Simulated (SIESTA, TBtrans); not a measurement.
# Transport through 7 layers of MgO(001) between V(100) leads (relaxed at zero bias, lead layers held)

A study of how the conductance of 7 layers of MgO(001) between V(100) leads (relaxed at zero bias, lead layers held) changes with the level of theory. The current runs along the third cell vector; the first and last atoms are layers of the leads.

Main program and level: SIESTA 5.4.2 and TBtrans 5.4.2; PBE, numerical atomic orbitals (DZP), PseudoDojo norm-conserving files converted to PSML; other levels are named step by step, in the first sound run; inputs show where later runs differ.

This is a report of a sequence of runs, with most program output left out.

**1. The starting structure**

The cell holds 31 atoms: 17 V, 7 O and 7 Mg. Its edges and angles: a = 2.990 Å, b = 2.990 Å, c = 40.940 Å, α = 90.0°, β = 90.0°, γ = 90.0°. Regions: left electrode layer, 6 atoms (6 V); scattering region, 19 atoms (5 V, 7 O and 7 Mg); right electrode layer, 6 atoms (6 V). The structure's axis is c.

**2. Relaxation with the leads held**

Contact distances set the coupling to the leads, so they are relaxed before any transport step; the lead layers are held so that they stay copies of the electrode cell.

RELAX.fdf

```
SystemLabel RELAX
NumberOfAtoms 31
NumberOfSpecies 3
%block ChemicalSpeciesLabel
  1 23 V
  2 8 O
  3 12 Mg
%endblock ChemicalSpeciesLabel
LatticeConstant 1.0 Ang
%block LatticeVectors
  2.990000 0.000000 0.000000
  0.000000 2.990000 0.000000
  0.000000 0.000000 40.940000
%endblock LatticeVectors
AtomicCoordinatesFormat Ang
%block AtomicCoordinatesAndAtomicSpecies
  0.000000 0.000000 0.747500 1
  1.495000 1.495000 2.242500 1
  0.000000 0.000000 3.737500 1
  1.495000 1.495000 5.232500 1
  0.000000 0.000000 6.727500 1
  1.495000 1.495000 8.222500 1
  0.000000 0.000000 9.717500 1
  1.495000 1.495000 11.212500 1
  1.495000 1.495000 13.362500 2
  0.000000 0.000000 13.362500 3
  0.000000 0.000000 15.482500 2
  1.495000 1.495000 15.482500 3
  1.495000 1.495000 17.602500 2
  0.000000 0.000000 17.602500 3
  0.000000 0.000000 19.722500 2
  1.495000 1.495000 19.722500 3
  1.495000 1.495000 21.842500 2
  0.000000 0.000000 21.842500 3
  0.000000 0.000000 23.962500 2
  1.495000 1.495000 23.962500 3
  1.495000 1.495000 26.082500 2
  0.000000 0.000000 26.082500 3
  1.495000 1.495000 28.232500 1
  0.000000 0.000000 29.727500 1
  1.495000 1.495000 31.222500 1
  0.000000 0.000000 32.717500 1
  1.495000 1.495000 34.212500 1
  0.000000 0.000000 35.707500 1
  1.495000 1.495000 37.202500 1
  0.000000 0.000000 38.697500 1
  1.495000 1.495000 40.192500 1
%endblock AtomicCoordinatesAndAtomicSpecies
XC.Functional GGA
XC.Authors PBE
PAO.BasisSize DZP
PAO.EnergyShift 0.01 Ry
PAO.SplitNorm 0.15
Mesh.Cutoff 200 Ry
ElectronicTemperature 1200 K
Spin non-polarized
MaxSCFIterations 100
SCF.MustConverge false
SCF.DM.Tolerance 0.001
SCF.H.Tolerance 0.01 eV
SCF.Mixer.Method Pulay
SCF.Mixer.Weight 0.1
SCF.Mixer.History 8
WriteMullikenPop 1
%block kgrid.MonkhorstPack
  4 0 0 0.0
  0 4 0 0.0
  0 0 1 0.0
%endblock kgrid.MonkhorstPack
Diag.ParallelOverK true
MD.TypeOfRun Broyden
MD.Steps 14
MD.MaxForceTol 0.1 eV/Ang
MD.MaxDispl 0.15 Ang
Geometry.Must.Converge false
WriteForces true
WriteMDXmol true
%block Geometry.Constraints
  atom [1 -- 6]
  atom [26 -- 31]
%endblock Geometry.Constraints
```

The run is started by

```console
OMP_NUM_THREADS=1 mpirun -n 4 siesta RELAX.fdf > relax.out
```

The job ended after 11 min (4 MPI ranks of Arm Neoverse V1, shared host; peak memory 1.2 GiB).

Step by step:

```tsv
step	energy less that of the first step (eV)
1	0.0000
2	-0.1147
3	-0.2625
4	-0.2880
5	-0.3036
6	-0.3147
```

The atoms that moved most (Å):

```tsv
atom	dx	dy	dz	length
V8	0.000	0.000	-0.097	0.097
V23	0.000	0.000	0.089	0.089
V24	0.000	0.000	-0.082	0.082
Mg22	0.000	0.000	0.079	0.079
V7	0.000	0.000	0.068	0.068
Mg10	0.000	0.000	-0.068	0.068
V25	0.000	0.000	-0.038	0.038
O9	0.000	0.000	-0.037	0.037
```

The relaxed structure:

```xyz
31
Lattice="2.9900 0.0000 0.0000 0.0000 2.9900 0.0000 0.0000 0.0000 40.9400" Properties=species:S:1:pos:R:3 pbc="T T T"
V     0.0000    0.0000    0.7475
V     1.4950    1.4950    2.2425
V     0.0000    0.0000    3.7375
V     1.4950    1.4950    5.2325
V     0.0000    0.0000    6.7275
V     1.4950    1.4950    8.2225
V     0.0000    0.0000    9.7852
V     1.4950    1.4950   11.1151
O     1.4950    1.4950   13.3253
Mg    0.0000    0.0000   13.2949
O     0.0000    0.0000   15.4663
Mg    1.4950    1.4950   15.4694
O     1.4950    1.4950   17.6023
Mg    0.0000    0.0000   17.6096
O     0.0000    0.0000   19.7213
Mg    1.4950    1.4950   19.7184
O     1.4950    1.4950   21.8429
Mg    0.0000    0.0000   21.8415
O     0.0000    0.0000   23.9805
Mg    1.4950    1.4950   23.9812
O     1.4950    1.4950   26.1188
Mg    0.0000    0.0000   26.1615
V     1.4950    1.4950   28.3213
V     0.0000    0.0000   29.6457
V     1.4950    1.4950   31.1849
V     0.0000    0.0000   32.7175
V     1.4950    1.4950   34.2125
V     0.0000    0.0000   35.7075
V     1.4950    1.4950   37.2025
V     0.0000    0.0000   38.6975
V     1.4950    1.4950   40.1925
```

This step gave:

| Quantity | Value |
| --- | --- |
| free energy | -48607.8429 eV |
| Fermi energy | -5.338 eV |
| orbitals | 477 |
| largest force component on a free atom | 0.09688 eV/Å |
| geometry steps | 7 |

The path lists 6 of the run's 7 geometries; the energy of the last one is missing from the table. From the first geometry to the last the energy changes by -0.323 eV.

**3. Bulk run of the lead**

This step: PBE, numerical atomic orbitals (DZP), PseudoDojo norm-conserving files converted to PSML; periodic bulk run (SIESTA 5.4.2).

System of this step: principal layer of the lead. The cell holds 6 atoms: 6 V. Cell: a = 2.990 Å, b = 2.990 Å, c = 8.970 Å, α = 90.0°, β = 90.0°, γ = 90.0°. The structure's axis is c.

First the electrode alone: a periodic run of one principal layer, saved for the self-energies. Its Fermi level is the reference for all that follows.

ELEC.fdf

```
SystemLabel ELEC
NumberOfAtoms 6
NumberOfSpecies 3
%block ChemicalSpeciesLabel
  1 23 V
  2 8 O
  3 12 Mg
%endblock ChemicalSpeciesLabel
LatticeConstant 1.0 Ang
%block LatticeVectors
  2.990000 0.000000 0.000000
  0.000000 2.990000 0.000000
  0.000000 0.000000 8.970000
%endblock LatticeVectors
AtomicCoordinatesFormat Ang
%block AtomicCoordinatesAndAtomicSpecies
  0.000000 0.000000 0.747500 1
  1.495000 1.495000 2.242500 1
  0.000000 0.000000 3.737500 1
  1.495000 1.495000 5.232500 1
  0.000000 0.000000 6.727500 1
  1.495000 1.495000 8.222500 1
%endblock AtomicCoordinatesAndAtomicSpecies
XC.Functional GGA
XC.Authors PBE
PAO.BasisSize DZP
PAO.EnergyShift 0.01 Ry
PAO.SplitNorm 0.15
Mesh.Cutoff 300 Ry
ElectronicTemperature 300 K
Spin non-polarized
MaxSCFIterations 200
SCF.MustConverge true
SCF.DM.Tolerance 0.0001
SCF.H.Tolerance 0.001 eV
SCF.Mixer.Method Pulay
SCF.Mixer.Weight 0.05
SCF.Mixer.History 10
WriteMullikenPop 1
%block kgrid.MonkhorstPack
  10 0 0 0.0
  0 10 0 0.0
  0 0 12 0.0
%endblock kgrid.MonkhorstPack
Diag.ParallelOverK true
TS.HS.Save true
TS.DE.Save true
```

The run is started by

```console
OMP_NUM_THREADS=1 mpirun -n 4 siesta ELEC.fdf > periodic.lead.out
```

The job ended after 33 s (4 MPI ranks; peak memory 0.78 GiB).

Numbers from this step:

```yaml
free_energy: -12046.2361 eV
fermi_energy: -6.672 eV
orbitals: 114
largest_coupling_past_the_next_principal_layer: 0 eV
```

SIESTA lists orbital radii in bohr. The longest on the lead's atoms, 7.34 bohr, is 3.88 Å, so two such orbitals overlap up to 7.77 Å; the nearest atoms of layers two apart are 10.68 Å apart. The projectors of the pseudopotentials let the Hamiltonian reach a little farther than the overlap.

The open system couples each principal layer to its neighbours alone. The stored Hamiltonian has no element past the next layer.

**4. The junction at zero bias, case PBE, DZP, periodic**

This step: PBE, numerical atomic orbitals (DZP), PseudoDojo norm-conserving files converted to PSML; periodic run of the junction (SIESTA 5.4.2).

System of this step: 7 layers of MgO(001) between V(100) leads as built, then relaxed. The cell holds 31 atoms: 17 V, 7 O and 7 Mg. Its edges and angles: a = 2.990 Å, b = 2.990 Å, c = 40.940 Å, α = 90.0°, β = 90.0°, γ = 90.0°. Regions: left electrode layer, 6 atoms (6 V); scattering region, 19 atoms (5 V, 7 O and 7 Mg); right electrode layer, 6 atoms (6 V). The structure's axis is c.

The junction runs as a periodic cell, and its Hamiltonian is saved for the transmission.

DEV.fdf

```
SystemLabel DEV
NumberOfAtoms 31
NumberOfSpecies 3
%block ChemicalSpeciesLabel
  1 23 V
  2 8 O
  3 12 Mg
%endblock ChemicalSpeciesLabel
LatticeConstant 1.0 Ang
%block LatticeVectors
  2.990000 0.000000 0.000000
  0.000000 2.990000 0.000000
  0.000000 0.000000 40.940000
%endblock LatticeVectors
AtomicCoordinatesFormat Ang
%block AtomicCoordinatesAndAtomicSpecies
  0.000000 0.000000 0.747500 1
  1.495000 1.495000 2.242500 1
  0.000000 0.000000 3.737500 1
  1.495000 1.495000 5.232500 1
  0.000000 0.000000 6.727500 1
  1.495000 1.495000 8.222500 1
  -0.000000 -0.000000 9.785179 1
  1.495000 1.495000 11.115066 1
  1.495000 1.495000 13.325328 2
  -0.000000 0.000000 13.294927 3
  -0.000000 -0.000000 15.466291 2
  1.495000 1.495000 15.469417 3
  1.495000 1.495000 17.602317 2
  0.000000 -0.000000 17.609609 3
  -0.000000 0.000000 19.721292 2
  1.495000 1.495000 19.718399 3
  1.495000 1.495000 21.842904 2
  -0.000000 -0.000000 21.841531 3
  -0.000000 0.000000 23.980469 2
  1.495000 1.495000 23.981231 3
  1.495000 1.495000 26.118819 2
  0.000000 -0.000000 26.161495 3
  1.495000 1.495000 28.321329 1
  0.000000 0.000000 29.645700 1
  1.495000 1.495000 31.184897 1
  0.000000 0.000000 32.717500 1
  1.495000 1.495000 34.212500 1
  0.000000 0.000000 35.707500 1
  1.495000 1.495000 37.202500 1
  0.000000 0.000000 38.697500 1
  1.495000 1.495000 40.192500 1
%endblock AtomicCoordinatesAndAtomicSpecies
XC.Functional GGA
XC.Authors PBE
PAO.BasisSize DZP
PAO.EnergyShift 0.01 Ry
PAO.SplitNorm 0.15
Mesh.Cutoff 300 Ry
ElectronicTemperature 300 K
Spin non-polarized
MaxSCFIterations 200
SCF.MustConverge true
SCF.DM.Tolerance 0.0001
SCF.H.Tolerance 0.001 eV
SCF.Mixer.Method Pulay
SCF.Mixer.Weight 0.05
SCF.Mixer.History 10
WriteMullikenPop 1
%block kgrid.MonkhorstPack
  10 0 0 0.0
  0 10 0 0.0
  0 0 2 0.0
%endblock kgrid.MonkhorstPack
%block TS.Elecs
  Left
  Right
%endblock TS.Elecs
%block TS.Elec.Left
  HS ELEC.TSHS
  DM-init bulk
  chemical-potential Left
  semi-inf-direction -A3
  electrode-position 1
  bulk true
  Eta 0.0001 eV
  Out-of-core false
  tbt.Out-of-core false
%endblock TS.Elec.Left
%block TS.Elec.Right
  HS ELEC.TSHS
  DM-init bulk
  chemical-potential Right
  semi-inf-direction +A3
  electrode-position end -1
  bulk true
  Eta 0.0001 eV
  Out-of-core false
  tbt.Out-of-core false
%endblock TS.Elec.Right
%block TS.ChemPots
  Left
  Right
%endblock TS.ChemPots
%block TS.ChemPot.Left
  mu V/2
  contour.eq
    begin
      C-Left
      T-Left
    end
%endblock TS.ChemPot.Left
%block TS.Contour.C-Left
  part circle
  from -100.0 eV + V/2 to -10 kT + V/2
  points 40
  method g-legendre
%endblock TS.Contour.C-Left
%block TS.Contour.T-Left
  part tail
  from prev to inf
  points 10
  method g-fermi
%endblock TS.Contour.T-Left
%block TS.ChemPot.Right
  mu -V/2
  contour.eq
    begin
      C-Right
      T-Right
    end
%endblock TS.ChemPot.Right
%block TS.Contour.C-Right
  part circle
  from -100.0 eV - V/2 to -10 kT - V/2
  points 40
  method g-legendre
%endblock TS.Contour.C-Right
%block TS.Contour.T-Right
  part tail
  from prev to inf
  points 10
  method g-fermi
%endblock TS.Contour.T-Right
TS.Elecs.Neglect.Principal true
TS.Contours.Eq.Pole 2.5 eV
%block TS.Contours.nEq
  neq
%endblock TS.Contours.nEq
%block TS.Contour.nEq.neq
  part line
  from -|V|/2 - 5 kT to |V|/2 + 5 kT
  delta 0.02 eV
  method mid-rule
%endblock TS.Contour.nEq.neq
Diag.ParallelOverK true
SaveElectrostaticPotential true
DM.UseSaveDM true
SolutionMethod diagon
TS.HS.Save true
```

The run is started by

```console
OMP_NUM_THREADS=1 mpirun -n 4 siesta DEV.fdf > periodic.scf0.out
```

The job ended after 8.2 min (4 MPI ranks; peak memory 1.2 GiB).

This step gave:

```
free energy  : -48606.9295 eV
Fermi energy : -5.339 eV
orbitals     : 477
lead step    : 0.009250 eV
```

This run is periodic; the leads' self-energies come in only at the next step. Counted from each run's Fermi level, the end layer's on-site energies lie 0.0093 eV from those of the bulk electrode, a small step on average.

**5. Transmission at zero bias, case PBE, DZP, periodic**

This step: PBE, numerical atomic orbitals (DZP), PseudoDojo norm-conserving files converted to PSML; Hamiltonian of the periodic cell between leads' self-energies (TBtrans 5.4.2).

T(E) comes from the Green function of the saved Hamiltonian with both leads attached, energy by energy.

TBT.fdf

```
TS.Voltage 0 eV
TBT.HS DEV.TSHS
%block TBT.k
  18 0 0 0.0
  0 18 0 0.0
  0 0 1 0.0
%endblock TBT.k
%block TBT.Contour.line
  from -1.02 eV to 1.02 eV
  delta 0.04 eV
  method mid-rule
%endblock TBT.Contour.line
TBT.T.Bulk true
TBT.DOS.Gf true
TBT.T.Eig 0
TBT.Elecs.Eta 0.0001 eV
%include DEV.fdf
```

The run is started by

```console
OMP_NUM_THREADS=1 mpirun -n 4 tbtrans TBT.fdf > periodic.tbt0.out
```

Elapsed: 5.3 min, on 4 MPI ranks; peak memory 0.22 GiB.

Numbers from this step:

```
transmission at the Fermi level : 2.20e-7
open channels of the lead       : 2.537
conductance                     : 5.22e-7 G₀
conductance per area            : 4.52e8 S/m²
```

One spin. The transmission by energy, zero at the Fermi level:

```tsv
energy (eV)	transmission
-1.000	4.3e-7
-0.920	5.2e-7
-0.800	4.0e-7
-0.720	2.2e-7
-0.600	1.8e-7
-0.520	1.6e-7
-0.440	1.8e-7
-0.320	1.7e-7
-0.240	1.9e-7
-0.160	2.5e-7
-0.040	2.0e-7
0.000	2.2e-7
0.040	1.0e-6
0.160	7.8e-7
0.240	0.00249
0.320	3.3e-5
0.440	2.4e-7
0.520	8.9e-7
0.600	4.2e-6
0.720	5.8e-5
0.800	0.00965
0.920	0.0130
1.000	0.00888
```

At the mean Fermi level; k in fractions of b1, b2. Transmission by k, the first 40 of 164 rows:

```tsv
k1	k2	weight	t
-0.4444	0	0.006173	2.87e-8
-0.3889	0	0.006173	1.65e-8
-0.3333	0	0.006173	4.46e-9
-0.2778	0	0.006173	5.86e-8
-0.2222	0	0.006173	7.66e-7
-0.1667	0	0.006173	2.45e-6
-0.1111	0	0.006173	1.36e-6
-0.05556	0	0.006173	4.37e-8
0	0	0.003086	3.34e-14
0.5	0	0.003086	1.57e-8
-0.4444	0.05556	0.006173	1.64e-8
-0.3889	0.05556	0.006173	1.02e-8
-0.3333	0.05556	0.006173	3.05e-8
-0.2778	0.05556	0.006173	1.72e-7
-0.2222	0.05556	0.006173	3.76e-7
-0.1667	0.05556	0.006173	9.15e-7
-0.1111	0.05556	0.006173	9.39e-7
-0.05556	0.05556	0.006173	3.53e-11
0	0.05556	0.006173	4.37e-8
0.05556	0.05556	0.006173	3.53e-11
0.1111	0.05556	0.006173	9.39e-7
0.1667	0.05556	0.006173	9.15e-7
0.2222	0.05556	0.006173	3.76e-7
0.2778	0.05556	0.006173	1.72e-7
0.3333	0.05556	0.006173	3.05e-8
0.3889	0.05556	0.006173	1.02e-8
0.4444	0.05556	0.006173	1.64e-8
0.5	0.05556	0.006173	9.68e-9
-0.4444	0.1111	0.006173	1.15e-8
-0.3889	0.1111	0.006173	2.84e-8
-0.3333	0.1111	0.006173	4.81e-8
-0.2778	0.1111	0.006173	4.50e-8
-0.2222	0.1111	0.006173	1.24e-7
-0.1667	0.1111	0.006173	1.39e-7
-0.1111	0.1111	0.006173	4.20e-7
-0.05556	0.1111	0.006173	9.39e-7
0	0.1111	0.006173	1.36e-6
0.05556	0.1111	0.006173	9.39e-7
0.1111	0.1111	0.006173	4.20e-7
0.1667	0.1111	0.006173	1.39e-7
```

Mulliken DOS an atom, one spin over height of the atomic layer and energy from the Fermi level.

log10 of the mean of each cell in states/eV; the least values stand at a floor. Values, 12 rows by 12 columns:
```
-0.6 -0.6 -2.0 -2.2 -2.4 -2.4 -2.5 -2.2 -2.0 -0.5 -1.3  1.0
-0.7 -0.5 -2.1 -2.4 -2.6 -2.5 -2.6 -2.5 -2.1 -0.4 -1.1 -0.2
-0.5 -0.3 -2.1 -3.1 -4.3 -4.2 -4.3 -3.2 -2.1 -0.3 -1.0 -0.1
-0.2  0.1 -1.5 -2.8 -4.4 -4.4 -4.4 -2.7 -1.5  0.2 -0.4  0.0
-0.1  0.2 -1.3 -2.6 -4.1 -4.4 -4.2 -2.7 -1.5  0.1 -0.4  0.0
-0.1 -0.3 -1.7 -3.0 -4.2 -4.4 -4.3 -3.1 -1.7 -0.3 -0.4  0.0
 0.2 -0.2 -1.5 -2.9 -4.3 -4.4 -4.2 -3.0 -1.6 -0.2 -0.2  0.1
 0.1 -0.1 -1.4 -2.7 -4.0 -4.4 -4.1 -2.7 -1.4  0.1  0.1  0.3
 0.1 -0.1 -1.6 -2.9 -4.1 -4.4 -4.2 -3.0 -1.6 -0.2 -0.2  0.1
 0.2 -0.2 -1.7 -3.2 -4.2 -4.4 -4.1 -3.1 -1.6 -0.2 -0.1  0.4
 0.1 -0.1 -1.7 -3.1 -4.1 -4.4 -4.0 -3.2 -1.6 -0.2 -0.1  0.2
 0.0 -0.1 -1.7 -3.3 -4.0 -4.4 -3.9 -2.3 -1.0  0.4  0.5  0.5
```
Columns: height of the atomic layer (Å) from 9.79 to 31.2 (not evenly spaced); rows upwards: energy from the Fermi level (eV) from -1 to 1.

One spin. Open channels of the lead against energy, zero at the Fermi level:

energy (eV), open channels of the lead and a bar from the least value:
```
   -1.000       1.92 ###############
   -0.960       1.92 ###############
   -0.880       2.02 #################
   -0.840       2.19 ###################
   -0.800       2.13 ##################
   -0.720       2.22 ####################
   -0.680       2.34 ######################
   -0.640       2.31 #####################
   -0.560       2.15 ###################
   -0.520       2.30 #####################
   -0.440       2.18 ###################
   -0.400       2.28 #####################
   -0.360       2.50 ########################
   -0.280       2.75 ############################
   -0.240       2.85 ##############################
   -0.200       2.82 ##############################
   -0.120       2.77 #############################
   -0.080       2.76 #############################
   -0.040       2.62 ##########################
    0.000       2.54 #########################
    0.040       2.39 #######################
    0.080       2.38 ######################
    0.120       2.23 ####################
    0.200       2.03 #################
    0.240       1.98 ################
    0.280       1.91 ###############
    0.360       1.50 ########
    0.400       1.29 #####
    0.440       1.23 ####
    0.520       1.20 ###
    0.560       1.20 ###
    0.640       1.09 #
    0.680       1.09 #
    0.720       1.05 #
    0.800       1.08 #
    0.840       1.10 ##
    0.880       1.07 #
    0.960       1.05 #
    1.000       1.01
```

One spin; device region. Table of density of states, device by energy, zero at the Fermi level; read off at these points:

energy (eV), density of states, device (states/eV) and a bar:
```
   -1.000        4.9 ###
   -0.960       24.6 ##################
   -0.920        5.0 ###
   -0.880       11.2 ########
   -0.800        4.8 ###
   -0.720        5.3 ###
   -0.600        7.3 #####
   -0.520        5.5 ###
   -0.440        4.6 ##
   -0.320       13.0 #########
   -0.240        5.2 ###
   -0.160        4.5 ##
   -0.040        4.8 ###
    0.000        3.5 ##
    0.040        3.5 ##
    0.160        3.2 #
    0.240        7.9 #####
    0.320        5.4 ###
    0.400        7.9 #####
    0.440        3.2 #
    0.520        2.2 #
    0.600        2.1 
    0.720        1.6 
    0.800        1.8 
    0.920        1.6 
    0.960       39.5 ##############################
    1.000        1.5
```

The conductance is 5.2e-7 G0. That is a thermal mean; T at the Fermi level itself gives 2.2e-7 G0, and T(E) is not smooth near it. The layers next to the electrodes carry up to 3.1 times the density of states of their neighbours, as a mean over the energy window, which a clean join to the bulk electrodes would not give, so these densities of states aren't the junction's own. In two junctions of this kind that were run again with their own Hamiltonian in the electrode layers, the excess vanished and the conductance moved by 4 and 5 % (one of them with a smaller broadening too); single k-points can move more. By hand: With G0 = 2e²/h = 77.48 µS, G = 5.2e-7 × 77.48 µS = 4.0e-5 µS, a resistance of 24.7 GΩ a cell. Per area that is a resistance of 2212 Ω µm². The largest transmission lies at k = (0.50, 0.50), 2.9e-6.

(Continued in part 2 of 2.)

[Logs are printed without paths, hosts, clocks, repeated set-up lines and the standing remarks that a program may print on its own settings, such as how far it seeks lower states.]

[Hosts, paths, dates, database ids (printed as entryN), source tags and the programs' standing remarks are cut or masked in the printed files.]
